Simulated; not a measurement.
# Simulated STM of Ir(111)-(2x1)-Na surface alloy

What would an STM show on Ir(111)-(2x1)-Na surface alloy at several biases?

Main program and level: unnamed code; plane-wave DFT, PBE, built-in PAW, in the first sound run; inputs show where later runs differ.

This is a report of a sequence of runs, with most program output left out.

### 1. The structure

The cell holds 8 atoms: 7 Ir and 1 Na. Cell: a = 5.431 Å, b = 2.715 Å, c = 24.351 Å, α = 90.0°, β = 90.0°, γ = 60.0°. Vacuum lies along c.

### 2. Relaxing the slab

The structure is relaxed first, because levels and dipoles at a surface follow the positions of the outer atoms.

input.yaml

```yaml
crystal:
  lattice:
    - [5.4305800795, 0.0, 0.0]
    - [1.3576450199, 2.3515101531, 0.0]
    - [0.0, 0.0, 24.3510751011]
  atoms:
    - { symbol: Ir, position: [0.0, 0.0, 0.3490605636] }
    - { symbol: Ir, position: [0.5, 0.0, 0.3490605636] }
    - { symbol: Ir, position: [0.16666667, 0.33333333, 0.4401047999] }
    - { symbol: Ir, position: [0.66666667, 0.33333333, 0.4401047999] }
    - { symbol: Ir, position: [0.33333333, 0.66666667, 0.5311490361] }
    - { symbol: Ir, position: [0.83333333, 0.66666667, 0.5311490361] }
    - { symbol: Ir, position: [0.0, 0.0, 0.6221932723] }
    - { symbol: Na, position: [0.5, 0.0, 0.6509394364] }
kpoints:
  mp_grid: { grid: [6, 12, 1] }
hamiltonian:
  xc: pbe
scf:
  occupations: { method: fermi_dirac, width: 0.1 }
  convergence: { dr2_threshold: 1.0e-08 }
efield:
  axis: 3
  dipole_correction: true
  ramp_position: 0.97
  ramp_width: 0.06
relax:
  f_tol: 0.015
  max_steps: 90
  constraints: [{ sites: [0, 1, 2, 3] }]
output:
  write_potential: true
  write_density: true
  volumetric_format: npy
```

Command:

```console
> dft run input.yaml --threads 4 --pin off --max-ram 6144MiB --backend cpu --events-out ev --progress --plain --runs-dir out
```

Run time: 72 s. Hardware: 4 threads of Arm Neoverse V2, shared host; peak memory 0.99 GiB; 4.6 min of CPU time.

Step by step:

```
step  energy less that of the first step (eV)  largest force component (eV/Å)
   1                                   0.0000                          1.0644
   2                                  -0.0660                          1.0398
   3                                  -0.1164                          0.0735
   4                                  -0.1178                          0.0292
   5                                  -0.1180                          0.0106
```

Forces are held to the 2 operations that the run works with; a distortion that breaks them can't arise in this run.

The atoms that moved most (Å):

```
atom      dx      dy      dz  length
 Na8   0.077  -0.044   0.292   0.305
 Ir7   0.092  -0.053  -0.090   0.139
 Ir6  -0.022   0.013   0.016   0.030
 Ir5  -0.011   0.007  -0.010   0.016
```

Numbers from this step:

```
energy at zero smearing        : -85029.8960 eV
work function, upper face      : 3.214 eV
work function, lower face      : 5.483 eV
dipole along the normal        : 0.1602 e·Å
step between the vacuum levels : -2.270 eV
```

The relaxation took 5 steps and lowered the energy by 0.12 eV; the largest force on the free atoms ends at 0.011 eV/Å.

The work function of the upper face is 3.21 eV.

### 3. Band densities for the images

This step: plane-wave DFT, PBE, built-in PAW; Tersoff-Hamann images.

In the Tersoff-Hamann model the current follows the density of the states between the Fermi level and the bias, at the tip's place. That density is a faint tail, so the mesh is dense, empty bands are added and converged tightly, and narrow windows give the spectrum.

input.yaml

```yaml
crystal:
  lattice:
    - [5.4305800795, 0.0, 0.0]
    - [1.3576450199, 2.3515101531, 0.0]
    - [0.0, 0.0, 24.3510751011]
  atoms:
    - { symbol: Ir, position: [0.0, 0.0, 0.3490605636] }
    - { symbol: Ir, position: [0.5, 0.0, 0.3490605636] }
    - { symbol: Ir, position: [0.16666667, 0.33333333, 0.4401047999] }
    - { symbol: Ir, position: [0.66666667, 0.33333333, 0.4401047999] }
    - { symbol: Ir, position: [0.3305644447, 0.6694355553, 0.5307406958] }
    - { symbol: Ir, position: [0.8278711179, 0.6721288821, 0.5318178446] }
    - { symbol: Ir, position: [0.0226146991, -0.0226146991, 0.6184943244] }
    - { symbol: Na, position: [0.5189059517, -0.0189059517, 0.662938516] }
kpoints:
  mp_grid: { grid: [12, 24, 1] }
hamiltonian:
  xc: pbe
scf:
  occupations: { method: fermi_dirac, width: 0.05 }
  convergence: { dr2_threshold: 1.0e-09 }
  n_extra_bands: 18
efield:
  axis: 3
  dipole_correction: true
  ramp_position: 0.97
  ramp_width: 0.06
output:
  band_densities:
    - { e_range: [-0.3, 0] }
    - { e_range: [-1.0, 0] }
    - { e_range: [-2.0, 0] }
    - { e_range: [0, 0.3] }
    - { e_range: [0, 1.0] }
    - { e_range: [0, 2.0] }
    - { e_range: [-2.0, -1.8] }
    - { e_range: [-1.8, -1.6] }
    - { e_range: [-1.6, -1.4] }
    - { e_range: [-1.4, -1.2] }
    - { e_range: [-1.2, -1.0] }
    - { e_range: [-1.0, -0.8] }
    - { e_range: [-0.8, -0.6] }
    - { e_range: [-0.6, -0.4] }
    - { e_range: [-0.4, -0.2] }
    - { e_range: [-0.2, 0.0] }
    - { e_range: [0.0, 0.2] }
    - { e_range: [0.2, 0.4] }
    - { e_range: [0.4, 0.6] }
    - { e_range: [0.6, 0.8] }
    - { e_range: [0.8, 1.0] }
    - { e_range: [1.0, 1.2] }
    - { e_range: [1.2, 1.4] }
    - { e_range: [1.4, 1.6] }
    - { e_range: [1.6, 1.8] }
    - { e_range: [1.8, 2.0] }
  band_residual_tolerance: 0.0001
  dos: { projected: true, e_range: [-5, 4] }
  write_potential: true
  write_density: true
  volumetric_format: npy
```

Wall time 94 s (4 threads); peak memory 2.4 GiB; 6.1 min of CPU time.

Numbers from this step:

```
energy at zero smearing        : -85029.9127 eV
work function, upper face      : 3.243 eV
work function, lower face      : 5.486 eV
dipole along the normal        : 0.1583 e·Å
decay constant at -0.3 V       : 0.9199 Å⁻¹
decay constant at -1 V         : 0.9642 Å⁻¹
decay constant at -2 V         : 0.9854 Å⁻¹
decay constant at +0.3 V       : 0.8982 Å⁻¹
decay constant at +1 V         : 0.8759 Å⁻¹
decay constant at +2 V         : 0.6934 Å⁻¹
step between the vacuum levels : -2.243 eV
```

Tip height over the top atom over a1 and a2. Constant current at the density 6.326e-06 e/Å^3, sample bias +0.3 V.

Ten even steps from '_' (4.484 Å) to '@' (4.515 Å):
```
......::--==++##%%@@@@@@@@%%**++==::::..
......::--==++##%%@@@@@@@@%%**++--::....
__....::--==**##%%@@@@@@@@%%**++--::....
____..::--==**##%%@@@@@@@@%%**++--::..__
____..::--==**##%%@@@@@@@@%%**++--::..__
____..::--==**##%%@@@@@@@@%%**++--::..__
____..::--==**##%%@@@@@@@@%%**++--::____
______..--==**##%%@@@@@@@@%%##++--::____
______..--==**##%%@@@@@@@@%%##++--::____
______..::==++##%%@@@@@@@@%%##++--::..__
______..::==++##%%@@@@@@@@%%##++==::..__
______..::==++##%%@@@@@@@@%%##**==::..__
______..::==++##%%@@@@@@@@%%##**==::..__
______..::==++##%%@@@@@@@@%%##**==--..__
______..::==++##%%@@@@@@@@%%##**==--::..
______..::==++##%%@@@@@@@@%%##**==--::..
____....::==++**%%@@@@@@@@%%##**==--::..
..__....::==++##%%@@@@@@@@%%##**==--::..
......::--==++##%%@@@@@@@@%%##++==--::..
......::--==++##%%@@@@@@@@%%##++==--::..
```
Columns: a1 from 0 to 0.95; rows upwards: a2 from 0 to 0.95.

Tip height over the top atom over a1 and a2. Constant current at the density 1.568e-03 e/Å^3, sample bias +2 V.

Ten even steps from '_' (2.80 Å) to '@' (3.14 Å):
```
......::--==**##%%@@@@@@@@%%##**++==--::
......::--==**##%%@@@@@@@@%%##**++==::::
......::--==**##%%@@@@@@@@%%##**++--::..
......::--==**##%%@@@@@@@@%%##**++--::..
____..::--==**##%%@@@@@@@@%%##**++--::..
____..::--==**##%%@@@@@@@@%%##**++--::..
____..::--==**##%%@@@@@@@@%%##**++--::..
______..--==**##%%@@@@@@@@%%##**++--::..
______..--==**##%%@@@@@@@@@@%%**++--::__
______..::==**##%%@@@@@@@@@@%%**++--::..
______..::==**##%%@@@@@@@@@@%%**++--::..
______..::==++##%%@@@@@@@@@@%%##++==::..
______..::==++##%%@@@@@@@@@@%%##++==::..
______..::==++##%%@@@@@@@@@@%%##++==::..
______..::==++##%%@@@@@@@@@@%%##++==--..
..____..::==++##%%@@@@@@@@@@%%##++==--::
..__....::==++##%%@@@@@@@@@@%%##++==--::
........::==++##%%%%@@@@@@%%%%##++==--::
......::--==++##%%%%@@@@@@%%%%**++==--::
......::--==++##%%%%@@@@@@%%##**++==--::
```
Columns: a1 from 0 to 0.95; rows upwards: a2 from 0 to 0.95.

Tip height over the top atom over a1 and a2. Constant current at the density 4.476e-04 e/Å^3, sample bias -1 V.

Ten even steps from '0' (2.966 Å) to '9' (3.030 Å):
```
99998653200001245789
99998753210001245789
99998754210001245678
99998754210001235678
99998764310001235678
89988764321001235678
88888764321011245677
88887754321112245677
88887654321112345677
88877654321112345677
88777654321112345677
88776553221112346778
88776543211112356778
88876543211112356788
98876543210012356788
99876542110012356789
99887542100012356789
99987542100002346789
99987643100001346789
99987653100001246789
```
Columns: a1 from 0 to 0.95; rows upwards: a2 from 0 to 0.95.

Tip height over the top atom over a1 and a2. Constant current at the density 3.011e-05 e/Å^3, sample bias -2 V.

Ten even steps from '0' (4.493 Å) to '9' (4.508 Å):
```
99976421000001235789
99976431000001235789
99976431000001235789
99976431000001235679
99976431000001235679
99876432000001235678
99876432000002235678
99875432000002235678
99875431000002335678
99875431000012345678
99875421000012345778
99875421000012345778
99875421000012356789
99875421000012356789
99875421000002356789
99875421000002356799
99875421000002356799
99875421000002346799
99975421000002346799
99975421000001245799
```
Columns: a1 from 0 to 0.95; rows upwards: a2 from 0 to 0.95.

Density over a1 and a2. Constant height 4.5 Å over the top atom, sample bias -2 V.

Values in units of 1e-5 e/Å³, 12 rows by 16 columns, each cell a mean:
```
3.1 3.1 3.0 3.0 3.0 3.0 3.0 3.0 3.0 3.0 3.0 3.0 3.0 3.0 3.0 3.1
3.1 3.1 3.0 3.0 3.0 3.0 3.0 3.0 3.0 3.0 3.0 3.0 3.0 3.0 3.0 3.1
3.1 3.1 3.0 3.0 3.0 3.0 3.0 3.0 3.0 3.0 3.0 3.0 3.0 3.0 3.0 3.0
3.1 3.1 3.0 3.0 3.0 3.0 3.0 3.0 3.0 3.0 3.0 3.0 3.0 3.0 3.0 3.0
3.1 3.0 3.0 3.0 3.0 3.0 3.0 3.0 3.0 3.0 3.0 3.0 3.0 3.0 3.0 3.0
3.1 3.0 3.0 3.0 3.0 3.0 3.0 3.0 3.0 3.0 3.0 3.0 3.0 3.0 3.0 3.0
3.1 3.0 3.0 3.0 3.0 3.0 3.0 3.0 3.0 3.0 3.0 3.0 3.0 3.0 3.0 3.0
3.1 3.0 3.0 3.0 3.0 3.0 3.0 3.0 3.0 3.0 3.0 3.0 3.0 3.0 3.0 3.0
3.1 3.0 3.0 3.0 3.0 3.0 3.0 3.0 3.0 3.0 3.0 3.0 3.0 3.0 3.0 3.1
3.1 3.1 3.0 3.0 3.0 3.0 3.0 3.0 3.0 3.0 3.0 3.0 3.0 3.0 3.0 3.1
3.1 3.1 3.0 3.0 3.0 3.0 3.0 3.0 3.0 3.0 3.0 3.0 3.0 3.0 3.0 3.1
3.1 3.1 3.0 3.0 3.0 3.0 3.0 3.0 3.0 3.0 3.0 3.0 3.0 3.0 3.0 3.1
```
Columns: a1 from 0 to 0.95; rows upwards: a2 from 0 to 0.95.

Local density of states 4 A over the top atom against energy, zero at the Fermi level; values in e/(Å³ eV):

```
energy (eV)  mean over the cell  over Na (atom 8)  over Ir (atom 7)
      -1.90              5.1e-6            5.0e-6            5.0e-6
      -1.70              9.3e-6            1.1e-5            7.6e-6
      -1.50              9.6e-6            1.1e-5            8.2e-6
      -1.30              1.8e-5            1.9e-5            1.6e-5
      -1.10              2.7e-5            2.8e-5            2.6e-5
      -0.90              7.2e-5            7.3e-5            7.1e-5
      -0.70              6.1e-5            5.9e-5            6.4e-5
      -0.50              4.2e-5            3.8e-5            4.7e-5
      -0.30              7.9e-5            7.7e-5            8.1e-5
      -0.10              8.5e-5            8.1e-5            8.9e-5
       0.10              5.2e-5            5.3e-5            5.1e-5
       0.30              4.9e-5            5.0e-5            4.8e-5
       0.50              7.7e-5            7.8e-5            7.7e-5
       0.70              8.5e-5            9.0e-5            8.0e-5
       0.90              1.1e-4            1.2e-4            9.5e-5
       1.10              8.6e-5            8.5e-5            8.8e-5
       1.30              1.9e-4            2.0e-4            1.7e-4
       1.50              2.8e-4            3.1e-4            2.6e-4
       1.70              5.3e-4            6.1e-4            4.6e-4
       1.90              5.5e-4            6.9e-4            4.3e-4
```

States from -2 to 0 eV. Planar mean of the window's density against height over the top atom:

```
height over the top atom (Å)  planar mean of the window's density (e/Å³)
                        1.50                                     0.00814
                        1.75                                     0.00542
                        2.00                                     0.00353
                        2.25                                     0.00227
                        2.50                                     0.00144
                        2.75                                      9.0e-4
                        3.00                                      5.6e-4
                        3.25                                      3.5e-4
                        3.50                                      2.2e-4
                        3.75                                      1.3e-4
                        4.00                                      8.2e-5
                        4.25                                      5.0e-5
                        4.50                                      3.0e-5
                        4.75                                      1.8e-5
                        5.00                                      1.1e-5
                        5.25                                      6.6e-6
                        5.50                                      4.0e-6
                        5.75                                      2.4e-6
                        6.00                                      1.4e-6
                        6.25                                      8.5e-7
                        6.50                                      5.0e-7
                        6.75                                      3.0e-7
```

Projected DOS per atom over height of the atomic layer and energy from the Fermi level. Layers: Ir2 Ir2 Ir2 Ir Na from below.

Values in states/eV, 22 rows by 5 columns, each cell a mean:
```
0.18 0.21 0.19 0.14 0.18
0.20 0.22 0.20 0.16 0.23
0.23 0.23 0.23 0.22 0.30
0.25 0.23 0.25 0.25 0.31
0.29 0.26 0.32 0.27 0.28
0.40 0.24 0.32 0.28 0.20
0.63 0.61 0.77 0.59 0.14
1.09 1.47 1.19 0.93 0.16
1.34 1.38 1.26 1.18 0.16
1.38 1.13 1.11 1.38 0.15
1.20 0.95 1.09 1.53 0.19
1.38 0.97 1.08 2.30 0.21
1.55 1.01 1.18 2.39 0.19
1.35 0.84 1.35 2.10 0.14
1.25 0.78 0.94 2.07 0.13
1.39 0.85 0.71 1.98 0.06
1.84 1.18 1.05 1.63 0.07
2.07 1.60 1.55 1.94 0.08
1.55 1.17 1.37 1.26 0.06
1.04 1.33 1.58 0.95 0.08
0.93 1.13 1.52 1.17 0.05
1.09 1.03 1.32 0.66 0.03
```
Columns: height of the atomic layer (Å) from 8.5 to 16.1 (not evenly spaced); rows upwards: energy from the Fermi level (eV) from -4.97 to 3.92.

Band density in the ca plane at fractional y = 0.000, with atoms of Ir and Na within 0.2 Å of it.

Ten steps, logarithmic in the rise over the least value, from '0' (0.00 Å⁻³) to '9' (0.20 Å⁻³), each cell a mean:
```
78899621222112332378887754321000000000000000
67776423443223554246786543211000000000000000
44443235665335665433554332211000000000000000
33332246765335676532333222211000000000000000
45665334554335665432111111111000000000000000
68888522333223443321100220110000000000000000
88899621221112222221001331010000000000000000
89888511222112233221100220110000000000000000
67776323444224444321111111110000000000000000
44443246665335665422233222211000000000000000
33332246665335676434554433211000000000000000
55665335555235665346876543211000000000000000
78887412333123443368988754321000000000000000
89899621221112221489989864321000000000000000
```
Columns run along c (16.0 Å, from fractional 0.31 to 0.97 of the cell), rows up along a (5.4 Å). Atoms in or near the plane, at fractional coordinates: Ir at (0.35, 0.00), Ir at (0.35, 0.50), Ir at (0.62, 0.02), Na at (0.66, 0.52).

Band density in the ca plane at fractional y = 0.000, with atoms of Ir and Na within 0.2 Å of it.

Ten steps, logarithmic in the rise over the least value, from '0' (0.00 Å⁻³) to '9' (0.69 Å⁻³), each cell a mean:
```
78888621222112332379988754211000000000000000
57776423444223443247876543211000000000000000
34443235665335665334554332211000000000000000
33332246665445666432332222110000000000000000
45665334554335655421111111110000000000000000
68887522333223433321100220110000000000000000
78888621221111222211001331010000000000000000
78888521222112233211100220110000000000000000
67776423444224444321121111110000000000000000
44443235654335565322333322211000000000000000
33332246654335676334555433211000000000000000
56665334554234564346887543211000000000000000
78887522333123443378988754311000000000000000
78888621221012221489999864321000000000000000
```
Columns run along c (16.0 Å, from fractional 0.31 to 0.97 of the cell), rows up along a (5.4 Å). Atoms in or near the plane, at fractional coordinates: Ir at (0.35, 0.00), Ir at (0.35, 0.50), Ir at (0.62, 0.02), Na at (0.66, 0.52).

Band density in the ca plane at fractional y = 0.000, with atoms of Ir and Na within 0.2 Å of it.

Ten steps, logarithmic in the rise over the least value, from '0' (0.0 Å⁻³) to '9' (1.1 Å⁻³), each cell a mean:
```
78898622333123332379998753211000000000000000
67777434554334554357987543210000000000000000
45554346665445666445665432210000000000000000
44443346765445677533343322110000000000000000
56665435555345666432222111110000000000000000
78888532443234444321111220110000000000000000
78898621232112333221101431010000000000000000
78898622332123333321111320110000000000000000
67787434554334555322222111110000000000000000
45554346665346676433444332210000000000000000
44443346764346676435665443210000000000000000
56665435654345665357887643211000000000000000
78888532443224443479998753211000000000000000
88999631232112331489999854211000000000000000
```
Columns run along c (16.0 Å, from fractional 0.31 to 0.97 of the cell), rows up along a (5.4 Å). Atoms in or near the plane, at fractional coordinates: Ir at (0.35, 0.00), Ir at (0.35, 0.50), Ir at (0.62, 0.02), Na at (0.66, 0.52).

By hand: a state at energy E under a flat barrier decays with κ = 0.512 √(barrier in eV) Å⁻¹. For the window at +0.3 V the mean barrier is 3.24 − (+0.15) = 3.09 eV, so κ = 0.90 Å⁻¹ for states at the zone centre; the fit gives 0.90 Å⁻¹. The two agree.

Over the biases and setpoints the corrugation runs from 0.016 to 0.34 Å.

(Continued in part 2 of 2.)

[Logs are printed without paths, hosts, clocks, repeated set-up lines and the standing remarks that a program may print on its own settings, such as how far it seeks lower states.]

[Hosts, paths, dates, database ids (printed as entryN), source tags and the programs' standing remarks are cut or masked in the printed files.]
